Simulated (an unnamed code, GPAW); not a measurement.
# Optical response of NaTaS3 (model structure), part 2 of 3

Aim: the dielectric function of NaTaS3 (model structure), and the optical constants that follow from it. The structure is a model built here, which may or may not match a known phase. It was built so: All K replaced by Na and O replaced by S in the Pm-3m structure of KTaO3. The cell is first relaxed with the unnamed code.

GPAW 26.7.0; DFT, PBE, plane-wave PAW (GPAW data sets), scalar-relativistic, RPA, optical limit.

So far: The structure; Relaxation.

**3. Ground state**

The self-consistent density comes first; it also tells whether there is a gap, which decides the occupations and the need for a Drude term.

This step: DFT, PBE, plane-wave PAW (GPAW data sets), scalar-relativistic, ground state (GPAW 26.7.0).

gs.py

```python
from ase import Atoms
from ase.dft.bandgap import bandgap
from gpaw import GPAW, PW, FermiDirac

atoms = Atoms(['Ta', 'S', 'S', 'S', 'Na'],
              cell=[[4.830143992000, 0.000000000000, 0.000000000000],
                    [0.000000000000, 4.830143992000, 0.000000000000],
                    [0.000000000000, 0.000000000000, 4.830143992000]],
              scaled_positions=[[0.000000000000, 1.000000000000, 1.000000000000],
                                [1.000000000000, 0.000000000000, 0.500000000000],
                                [1.000000000000, 0.500000000000, 1.000000000000],
                                [0.500000000000, 1.000000000000, 0.000000000000],
                                [0.500000000000, 0.500000000000, 0.500000000000]],
              pbc=[True, True, True])
atoms.calc = GPAW(mode=PW(500), xc='PBE', kpts={'size': (5, 5, 5), 'gamma': True},
                  occupations=FermiDirac(0.05), maxiter=150, txt='gs.txt')
print('energy (eV)', atoms.get_potential_energy())
print('Fermi level (eV)', atoms.calc.get_fermi_level())
print('valence electrons', atoms.calc.get_number_of_electrons())
print('gap (eV)', bandgap(atoms.calc, output=None)[0])
print('direct gap (eV)', bandgap(atoms.calc, direct=True, output=None)[0])
atoms.calc.write('gs.gpw')
```

The run is started by

```sh
> OMP_NUM_THREADS=1 python gs.py
```

Numbers of over 12 decimals in the logs are rounded to 6 here.

Output:

```text
__  _  _
 | _ |_)|_||  |
 |__||  | ||/\| - 26.7.0

Versions:
  Python: 3.12.14
  ASE:    3.29.0
  Numpy:  2.5.5
  Scipy:  1.18.1
  Libxc:  7.0.0

Input parameters:
  mode=PW(ecut=500.0),
  kpts=MonkhorstPack(size=(5, 5, 5), gamma=True),
  maxiter=150,
  occupations=Occupations(name='fermi-dirac', width=0.05, fixmagmom=False),
  xc=XC(name='PBE')

Diagonalizing LCAO Hamiltonian
Converting LCAO to pw mode
    .-----------.
   /|           |
  / |           |
 *  |           |
 |  |           |
 |  |    Na     |
 S  .-----------.
 | S           /
 |/           /
 Ta----S-----*

Atoms  # Å, Bohr magnetons
|   | symbol |        x |        y |        z |    initial magnetic moments |
| 0 |     Ta | 0.000000 | 4.830144 | 4.830144 | ( 0.0000,  0.0000,  0.0000) |
| 1 |      S | 4.830144 | 0.000000 | 2.415072 | ( 0.0000,  0.0000,  0.0000) |
| 2 |      S | 4.830144 | 2.415072 | 4.830144 | ( 0.0000,  0.0000,  0.0000) |
| 3 |      S | 2.415072 | 4.830144 | 0.000000 | ( 0.0000,  0.0000,  0.0000) |
| 4 |     Na | 2.415072 | 2.415072 | 2.415072 | ( 0.0000,  0.0000,  0.0000) |

Unit cell  # Å
| periodic |        x |        y |        z |  lengths |    angles |
|      yes | 4.830144 | 0.000000 | 0.000000 | 4.830144 | 90.000000 |
|      yes | 0.000000 | 4.830144 | 0.000000 | 4.830144 | 90.000000 |
|      yes | 0.000000 | 0.000000 | 4.830144 | 4.830144 | 90.000000 |

Number of symmetries: 48
Symmetry operations  # r_c * U_cc + t_c -> r_c
|    | kind |            matrix            |
|  0 |  E   |  1, 0, 0,  0, 1, 0,  0, 0, 1 |
|  1 |  σ   |  1, 0, 0,  0, 1, 0,  0, 0,-1 |
|  2 |  σ   |  1, 0, 0,  0, 0, 1,  0, 1, 0 |
|  3 |  C4  |  1, 0, 0,  0, 0, 1,  0,-1, 0 |
|  4 |  C4  |  1, 0, 0,  0, 0,-1,  0, 1, 0 |
|  5 |  σ   |  1, 0, 0,  0, 0,-1,  0,-1, 0 |
|  6 |  σ   |  1, 0, 0,  0,-1, 0,  0, 0, 1 |
|  7 |  C2  |  1, 0, 0,  0,-1, 0,  0, 0,-1 |
|  8 |  σ   |  0, 1, 0,  1, 0, 0,  0, 0, 1 |
|  9 |  C2  |  0, 1, 0,  1, 0, 0,  0, 0,-1 |
| 10 |  C3  |  0, 1, 0,  0, 0, 1,  1, 0, 0 |
| 11 |  S6  |  0, 1, 0,  0, 0, 1, -1, 0, 0 |
| 12 |  S6  |  0, 1, 0,  0, 0,-1,  1, 0, 0 |
| 13 |  C3  |  0, 1, 0,  0, 0,-1, -1, 0, 0 |
| 14 |  C4  |  0, 1, 0, -1, 0, 0,  0, 0, 1 |
| 15 |  S4  |  0, 1, 0, -1, 0, 0,  0, 0,-1 |
| 16 |  C3  |  0, 0, 1,  1, 0, 0,  0, 1, 0 |
| 17 |  S6  |  0, 0, 1,  1, 0, 0,  0,-1, 0 |
| 18 |  σ   |  0, 0, 1,  0, 1, 0,  1, 0, 0 |
| 19 |  C4  |  0, 0, 1,  0, 1, 0, -1, 0, 0 |
| 20 |  C2  |  0, 0, 1,  0,-1, 0,  1, 0, 0 |
| 21 |  S4  |  0, 0, 1,  0,-1, 0, -1, 0, 0 |
| 22 |  S6  |  0, 0, 1, -1, 0, 0,  0, 1, 0 |
| 23 |  C3  |  0, 0, 1, -1, 0, 0,  0,-1, 0 |
| 24 |  S6  |  0, 0,-1,  1, 0, 0,  0, 1, 0 |
| 25 |  C3  |  0, 0,-1,  1, 0, 0,  0,-1, 0 |
| 26 |  C4  |  0, 0,-1,  0, 1, 0,  1, 0, 0 |
| 27 |  σ   |  0, 0,-1,  0, 1, 0, -1, 0, 0 |
| 28 |  S4  |  0, 0,-1,  0,-1, 0,  1, 0, 0 |
| 29 |  C2  |  0, 0,-1,  0,-1, 0, -1, 0, 0 |
| 30 |  C3  |  0, 0,-1, -1, 0, 0,  0, 1, 0 |
| 31 |  S6  |  0, 0,-1, -1, 0, 0,  0,-1, 0 |
| 32 |  C4  |  0,-1, 0,  1, 0, 0,  0, 0, 1 |
| 33 |  S4  |  0,-1, 0,  1, 0, 0,  0, 0,-1 |
| 34 |  S6  |  0,-1, 0,  0, 0, 1,  1, 0, 0 |
| 35 |  C3  |  0,-1, 0,  0, 0, 1, -1, 0, 0 |
| 36 |  C3  |  0,-1, 0,  0, 0,-1,  1, 0, 0 |
| 37 |  S6  |  0,-1, 0,  0, 0,-1, -1, 0, 0 |
| 38 |  σ   |  0,-1, 0, -1, 0, 0,  0, 0, 1 |
| 39 |  C2  |  0,-1, 0, -1, 0, 0,  0, 0,-1 |
| 40 |  σ   | -1, 0, 0,  0, 1, 0,  0, 0, 1 |
| 41 |  C2  | -1, 0, 0,  0, 1, 0,  0, 0,-1 |
| 42 |  C2  | -1, 0, 0,  0, 0, 1,  0, 1, 0 |
| 43 |  S4  | -1, 0, 0,  0, 0, 1,  0,-1, 0 |
| 44 |  S4  | -1, 0, 0,  0, 0,-1,  0, 1, 0 |
| 45 |  C2  | -1, 0, 0,  0, 0,-1,  0,-1, 0 |
| 46 |  C2  | -1, 0, 0,  0,-1, 0,  0, 0, 1 |
| 47 |  i   | -1, 0, 0,  0,-1, 0,  0, 0,-1 |

BZ-sampling:
  Number of BZ points: 125
  Number of IBZ points: 10

  Monkhorst-Pack size: [5, 5, 5]
  Monkhorst-Pack shift: [0, 0, 0]

K-points  # in reciprocal-cell coordinates
|   |                                coordinates |     weight |
| 0 | (  0.00000000,   0.00000000,   0.00000000) | 0.00800000 |
| 1 | (  0.20000000,   0.00000000,   0.00000000) | 0.04800000 |
| 2 | (  0.20000000,   0.20000000,   0.00000000) | 0.09600000 |
| 3 | (  0.20000000,   0.20000000,   0.20000000) | 0.06400000 |
| 4 | (  0.40000000,   0.00000000,   0.00000000) | 0.04800000 |
| 5 | (  0.40000000,   0.20000000,   0.00000000) | 0.19200000 |
| 6 | (  0.40000000,   0.20000000,   0.20000000) | 0.19200000 |
| 7 | (  0.40000000,   0.40000000,   0.00000000) | 0.09600000 |
| 8 | (  0.40000000,   0.40000000,   0.20000000) | 0.19200000 |
| 9 | (  0.40000000,   0.40000000,   0.40000000) | 0.06400000 |

Plane wave coefficients: 2897
Cutoff: 500.0 eV

Spin-components: 1 (collinear spins)
Bands:           27
Projectors:      26
Spin-degeneracy: 2
Datatype:        complex128

Parallelization:
  kpt:    1
  domain: 1
  band:   1

Density:
  Valence electrons: 38.0
  Components: 1
  Grid points: [25 25 25]
  Charge: 0.0  # |e|

Potential:
  Grid points: [25 25 25]

species:
  Ta:
    name:    Tantalum
    id:
    Z:       73.0
    valence: 13
    core:    60
    charge:  0.0  # [|e|]
    compensation charges:
      type: gauss
      rc: 0.42  # [Å]
      lmax: 2
    cutoffs:
      filter: 2.36  # [Å]
      core: 3.45  # [Å]
    projectors
    | kind |    occ | energy [eV] | rcut [Å] |
    |   5s |  2.000 |     -72.790 |    1.365 |
    |   6s |  2.000 |      -5.429 |    1.365 |
    |   5p |  6.000 |     -39.427 |    1.349 |
    |   6p |  0.000 |      -1.396 |    1.349 |
    |   5d |  3.000 |      -3.603 |    1.307 |
    |    d |        |      23.609 |    1.307 |

    Using partial waves for Ta as LCAO basis

  S:
    name:    Sulfur
    id:
    Z:       16.0
    valence: 6
    core:    10
    charge:  0.0  # [|e|]
    compensation charges:
      type: gauss
      rc: 0.24  # [Å]
      lmax: 2
    cutoffs:
      filter: 1.77  # [Å]
      core: 1.66  # [Å]
    projectors
    | kind |    occ | energy [eV] | rcut [Å] |
    |   3s |  2.000 |     -17.254 |    0.974 |
    |   3p |  4.000 |      -7.008 |    0.979 |
    |    s |        |       9.957 |    0.974 |
    |    p |        |      20.203 |    0.979 |
    |    d |        |       0.000 |    0.900 |

    Using partial waves for S as LCAO basis

  Na:
    name:    Sodium
    id:
    Z:       11.0
    valence: 7
    core:    4
    charge:  0.0  # [|e|]
    compensation charges:
      type: gauss
      rc: 0.37  # [Å]
      lmax: 2
    cutoffs:
      filter: 2.17  # [Å]
      core: 2.59  # [Å]
    projectors
    | kind |    occ | energy [eV] | rcut [Å] |
    |   3s |  1.000 |      -2.744 |    1.201 |
    |   2p |  6.000 |     -28.672 |    1.217 |
    |   3p |  0.000 |      -0.743 |    1.217 |
    |    s |        |      24.468 |    1.201 |
    |    d |        |       0.000 |    1.238 |

    Using partial waves for Na as LCAO basis

Reference energy: -461163.911591  # eV

eigensolver:
  PPCG
  Converge bands: occupied
  niter=2

density mixing:
  MSR1-Mixer
  Pratt-step length: 0.05
  Maximum mixing coefficient: 0.75
  Old densities: 10
  SVD Regularization: 0.005
  Good broyden scale: 1.0
  Trust region scale: 1.0
  Backstep threshold: 4.0
  History deletion threshold: 6.0
  Fourier metric: weight=20.0, sigma=0.015

occupation numbers:
  Fermi-Dirac:
    width: 0.0500  # eV

poisson solver:
  ecut: 4000.0  # eV

xc functional:
  name: PBE with 2 nearest neighbor stencil

convergence criteria:
- Maximum [total energy] change in last 3 cyles: 0.0005 eV / valence electron
- Maximum integral of absolute [dens]ity change: 0.0001 electrons / valence electron
- Maximum integral of absolute [eigenst]ate change: 4e-08 eV^2 / valence electron
maximum number of iterations: 150

SCF iterations
|iter     |      energy | eigst |  dens |
|iter:   1||  -29.150001 | -0.25 |       |
|iter:   2||  -28.717579 | -1.87 | -1.03 |
|iter:   3||  -27.869226 | -0.96 | -1.09 |
|iter:   4||  -27.768899 | -1.99 | -1.54 |
|iter:   5||  -27.759514 | -2.82 | -1.80 |
|iter:   6||  -27.760746c| -3.82 | -2.38 |
|iter:   7||  -27.760813c| -4.93 | -3.02 |
|iter:   8||  -27.760816c| -6.43 | -3.86 |
|iter:   9||  -27.760817c| -7.40c| -4.40c|

Converged in 9 steps
Energy contributions relative to reference atoms: (reference = -461163.911591)

Energy contributions:
  Kinetic:          22.828616
  Coulomb:         -25.651455
  Zero:             -0.029203
  External:          0.000000
  Xc:              -24.896276
  Entropy:          -0.024999
  Spinorbit:         0.000000
  ----------------------------
  Free energy:     -27.773317
  Extrapolated:    -27.760817

dipole moment: (13.571088, 17.393130, 17.393130)  # |e|*Ang

Fermi level: 4.279
Eigenvalues  # (at kpt = [0.000, 0.000, 0.000])
| band index |      eig [eV] | occ [0-2] |
|          0 |       -64.447 |     2.000 |
|        ... |               |           |
|         14 |         3.116 |     2.000 |
|         15 |         3.116 |     2.000 |
|         16 |         3.683 |     2.000 |
|         17 |         3.683 |     2.000 |
|         18 |         3.683 |     2.000 |
|         19 |         3.874 |     1.999 |
|         20 |         3.874 |     1.999 |
|         21 |         3.874 |     1.999 |
|         22 |         6.370 |     0.000 |
|         23 |         6.370 |     0.000 |
|         24 |         6.835 |     0.000 |
|         25 |         9.208 |     0.000 |
|         26 |        10.498 |     0.000 |

No gap
No difference between direct/indirect transitions

--- standard output ---
energy (eV) -27.760817
Fermi level (eV) 4.279029
valence electrons 38.0
gap (eV) 0.0
direct gap (eV) 0.0
```

Read-outs, printed or worked out from the files:

```
energy       : -27.76 eV
Fermi energy : 4.279 eV
electrons    : 38
```

There are states at the Fermi level within the smearing, so the occupations stay smeared and the carriers get a Drude term.

**4. Bands for the response**

At the fixed density, many empty bands are solved on the mesh of the response, since the spectrum sums over them.

This step: DFT, PBE, plane-wave PAW (GPAW data sets), scalar-relativistic, bands at fixed density (GPAW 26.7.0).

nscf.py

```python
from ase.dft.bandgap import bandgap
from gpaw import GPAW, FermiDirac

calc = GPAW('gs.gpw').fixed_density(kpts={'size': (8, 8, 8), 'gamma': True}, nbands=63, convergence={'bands': 57},
                                    occupations=FermiDirac(0.05), txt='nscf.txt')
print('gap (eV)', bandgap(calc, output=None)[0])
print('direct gap (eV)', bandgap(calc, direct=True, output=None)[0])
print('top band over the Fermi level (eV)', min(calc.get_eigenvalues(kpt=k)[56] for k in range(len(calc.get_ibz_k_points()))) - calc.get_fermi_level())
calc.write('full.gpw', mode='all')
```

The run is started by

```sh
> OMP_NUM_THREADS=1 python nscf.py
```

Output:

```text
Diagonalizing LCAO Hamiltonian
Converting LCAO to pw mode
convergence criteria:
- Maximum integral of absolute [eigenst]ate change: 4e-08 eV^2 / valence electron
maximum number of iterations: 150

SCF iterations
|iter     |      energy | eigst |  dens |
|iter:   1||             | +3.31 |       |
|iter:   2||             | +2.13 |       |
|iter:   3||             | +1.05 |       |
|iter:   4||             | -0.17 |       |
|iter:   5||             | -1.11 |       |
|iter:   6||             | -2.13 |       |
|iter:   7||             | -2.97 |       |
|iter:   8||             | -3.92 |       |
|iter:   9||             | -4.71 |       |
|iter:  10||             | -5.62 |       |
|iter:  11||             | -6.38 |       |
|iter:  12||             | -7.07 |       |
|iter:  13||             | -7.59c|       |
SCF steps: 13
  __  _  _
 | _ |_)|_||  |
 |__||  | ||/\| - 26.7.0

Versions:
  Python: 3.12.14
  ASE:    3.29.0
  Numpy:  2.5.5
  Scipy:  1.18.1
  Libxc:  7.0.0

Input parameters:
  mode=PW(ecut=500.0),
  convergence={'bands': 57},
  gpts=array([25, 25, 25]),
  kpts=MonkhorstPack(size=(8, 8, 8), gamma=True),
  maxiter=150,
  nbands=63,
  occupations=Occupations(name='fermi-dirac', width=0.05, fixmagmom=False),
  parallel={},
  xc=XC(name='PBE')

--- standard output ---
gap (eV) 0.0
direct gap (eV) 0.0
top band over the Fermi level (eV) 21.213401
```

(Part 2 of 3 ends here.)

[Machine, clock and banner lines and Python warnings are left out of the logs.]

[Logs are printed without paths, hosts, clocks, repeated set-up lines and the standing remarks that a program may print on its own settings, such as how far it seeks lower states.]

[Hosts, paths, dates, database ids (printed as entryN), source tags and the programs' standing remarks are cut or masked in the printed files.]
